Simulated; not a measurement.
# Na2Zr (built on the sites of a database entry of ZrAg2): phonon inputs changed

Which inputs matter for the phonons of Na2Zr (built on the sites of a database entry of ZrAg2), and which break the run?

Program: an electronic-structure code. Level of theory: DFT PBEsol, scalar-relativistic, plane waves, PAW. Results are calculated unless marked as measured.

Most raw output is cut from this account.

The structure was built from a prototype and need not be the compound's stable phase.

### Step 1. The starting structure

Symmetry: I4/mmm, No. 139, tetragonal system. Conventional cell: a = 2.963 Å, b = 2.963 Å, c = 18.359 Å, α = 90.00°, β = 90.00°, γ = 90.00°. Zr has 4 Zr at 2.96 Å nearest. Nearest to Na lie 4 Na at 2.96 Å. Farther neighbours are not listed.

### Step 2. Modes at Γ

The cell comes from relaxations at this level that are not shown. The zone centre is the only wavevector solved here; it holds the modes that light can see, as far as symmetry allows. No field response is asked, since the mesh shows no gap.

Input file input.yaml:

```yaml
crystal:
  lattice:
    - [-1.4817379633, 1.4817379633, 9.1796179555]
    - [1.4817379633, -1.4817379633, 9.1796179555]
    - [1.4817379633, 1.4817379633, -9.1796179555]
  atoms:
    - { symbol: Zr, position: [0.0, 0.0, 0.0] }
    - { symbol: Na, position: [0.6584049466, 0.6584049466, 0.0] }
    - { symbol: Na, position: [0.3415950534, 0.3415950534, 0.0] }
kpoints:
  mp_grid: { grid: [16, 16, 16] }
hamiltonian:
  xc: pbesol
scf:
  occupations: { method: methfessel_paxton, width: 0.15 }
output:
  eigenvalues: true
phonons:
  method: dfpt
```

Launch:

```console
dft run input.yaml --threads 8 --pin off --max-ram 14336MiB --backend cpu --events-out ev --progress --plain --runs-dir out
```

Wall time 2.9 min (8 threads of Arm Neoverse V2, shared host); peak memory 3.2 GiB.

Numbers from this step:

| Property | Result |
| --- | --- |
| volume per atom | 26.87 Å³ |
| gap on the k-mesh | 0 eV |
| sum-rule residual before enforcement | 1.19e-5 eV/Å² |
| point group | 4/mmm |
| highest optical mode at the zone centre (no LO-TO term) | 144.7 cm⁻¹ |
| lowest optical zone-centre mode | 65.69 cm⁻¹ |

Patterns of degenerate modes are one choice out of their space. The modes at Γ (shares of kinetic energy by element, %):

```
mode  frequency (cm⁻¹)  symmetry  Zr %  Na %
   1               0.0  acoustic    66    34
   2               0.0  acoustic    66    34
   3               0.0  acoustic    66    34
   4              65.7        Eg     0   100
   5              65.7        Eg     0   100
   6              71.5        Eu    34    66
   7              71.5        Eu    34    66
   8             137.7       A1g     0   100
   9             144.7       A2u    34    66
```

Displacements in mode 4 (65.7 cm⁻¹), the largest set to 1:
```
Zr1  0.00  0.00  0.00
Na2  1.00 -0.20  0.00
Na3 -1.00  0.20  0.00
```

Displacements in mode 9 (144.7 cm⁻¹), the largest set to 1:
```
Zr1  0.00  0.00  0.50
Na2  0.00  0.00 -1.00
Na3  0.00  0.00 -1.00
```

Before it was imposed, the acoustic sum rule was missed by 1.2e-5 eV/Å². Small misses are needed for a sound result but don't prove that mesh and cutoff are converged. The lowest optical mode is real, 65.7 cm⁻¹.

### Step 3. Test: a smaller cell

The change under test: a smaller cell. A smaller cell should stiffen most modes. Against the base run the input also has a 2×2×2 q mesh and a cap on SCF iterations.

Input file input.yaml:

```yaml
crystal:
  lattice:
    - [-1.4076510652, 1.4076510652, 8.7206370578]
    - [1.4076510652, -1.4076510652, 8.7206370578]
    - [1.4076510652, 1.4076510652, -8.7206370578]
  atoms:
    - { symbol: Zr, position: [0.0, 0.0, 0.0] }
    - { symbol: Na, position: [0.6584049466, 0.6584049466, 0.0] }
    - { symbol: Na, position: [0.3415950534, 0.3415950534, 0.0] }
kpoints:
  mp_grid: { grid: [16, 16, 16] }
hamiltonian:
  xc: pbesol
scf:
  occupations: { method: methfessel_paxton, width: 0.15 }
  max_iter: 80
output:
  eigenvalues: true
phonons:
  method: dfpt
  qmesh: [2, 2, 2]
  temperatures: { t_max: 1000, t_step: 50 }
  qpath:
    path:
      - [[0.0, 0.0, 0.0], [0.0, 0.0, 0.5], [0.25, 0.25, 0.25], [0.0, 0.5, 0.0], [0.0, 0.0, 0.0], [0.5, 0.5, -0.5], [0.25651379, 0.74348621, -0.25651379]]
      - [[-0.25651379, 0.25651379, 0.25651379], [0.0, 0.0, 0.0]]
      - [[0.0, 0.0, 0.5], [-0.01302758, 0.01302758, 0.5]]
      - [[0.5, 0.5, -0.01302758], [0.5, 0.5, -0.5]]
    npoints: 10
```

Elapsed: 5 min, on 8 threads; peak memory 4 GiB.

The run was cut off at the time limit after its SCF cycle had converged; no result of it is taken.

The program's message: “Warning: rende”

The fault put into the input: a cell 5 % too short on each side.

### Step 4. Test: listed wavevectors

The change under test: listed wavevectors. Wavevectors can be solved one by one, with no interpolation.

Input file input.yaml:

```yaml
crystal:
  lattice:
    - [-1.4817379633, 1.4817379633, 9.1796179555]
    - [1.4817379633, -1.4817379633, 9.1796179555]
    - [1.4817379633, 1.4817379633, -9.1796179555]
  atoms:
    - { symbol: Zr, position: [0.0, 0.0, 0.0] }
    - { symbol: Na, position: [0.6584049466, 0.6584049466, 0.0] }
    - { symbol: Na, position: [0.3415950534, 0.3415950534, 0.0] }
kpoints:
  mp_grid: { grid: [16, 16, 16] }
hamiltonian:
  xc: pbesol
scf:
  occupations: { method: methfessel_paxton, width: 0.15 }
output:
  eigenvalues: true
phonons:
  method: dfpt
  qpoints: [[0.5, 0, 0], [0.5, 0.5, 0], [0.25, 0, 0]]
```

Elapsed: 4.7 min, on 8 threads; peak memory 4.6 GiB.

The run was cut off at the time limit after its SCF cycle had converged; no result of it is taken.

The program's message: “Warning: RAYON”

### Step 5. Results

```json
{
  "highest optical mode at the zone centre (no LO-TO term), base": "145 cm⁻¹",
  "lowest optical zone-centre mode, base": "65.7 cm⁻¹"
}
```

**Reading.** With a smaller cell the run was stopped at its time limit after 297 s, which says nothing on the setting. With listed wavevectors the run was stopped at its time limit after 283 s, which says nothing on the setting. With no gap, or one that is small against the smearing, the frequencies hang on the k mesh and the smearing, most of all near Kohn anomalies. The starting cell was built on a prototype and not taken from a measurement, so the phase need not exist. These are harmonic frequencies at zero temperature: anharmonic shifts, linewidths and thermal expansion are left out.

[Logs are printed without paths, hosts, clocks, repeated set-up lines and the standing remarks that a program may print on its own settings, such as how far it seeks lower states.]

[Hosts, paths, dates, database ids (printed as entryN), source tags and the programs' standing remarks are cut or masked in the printed files.]
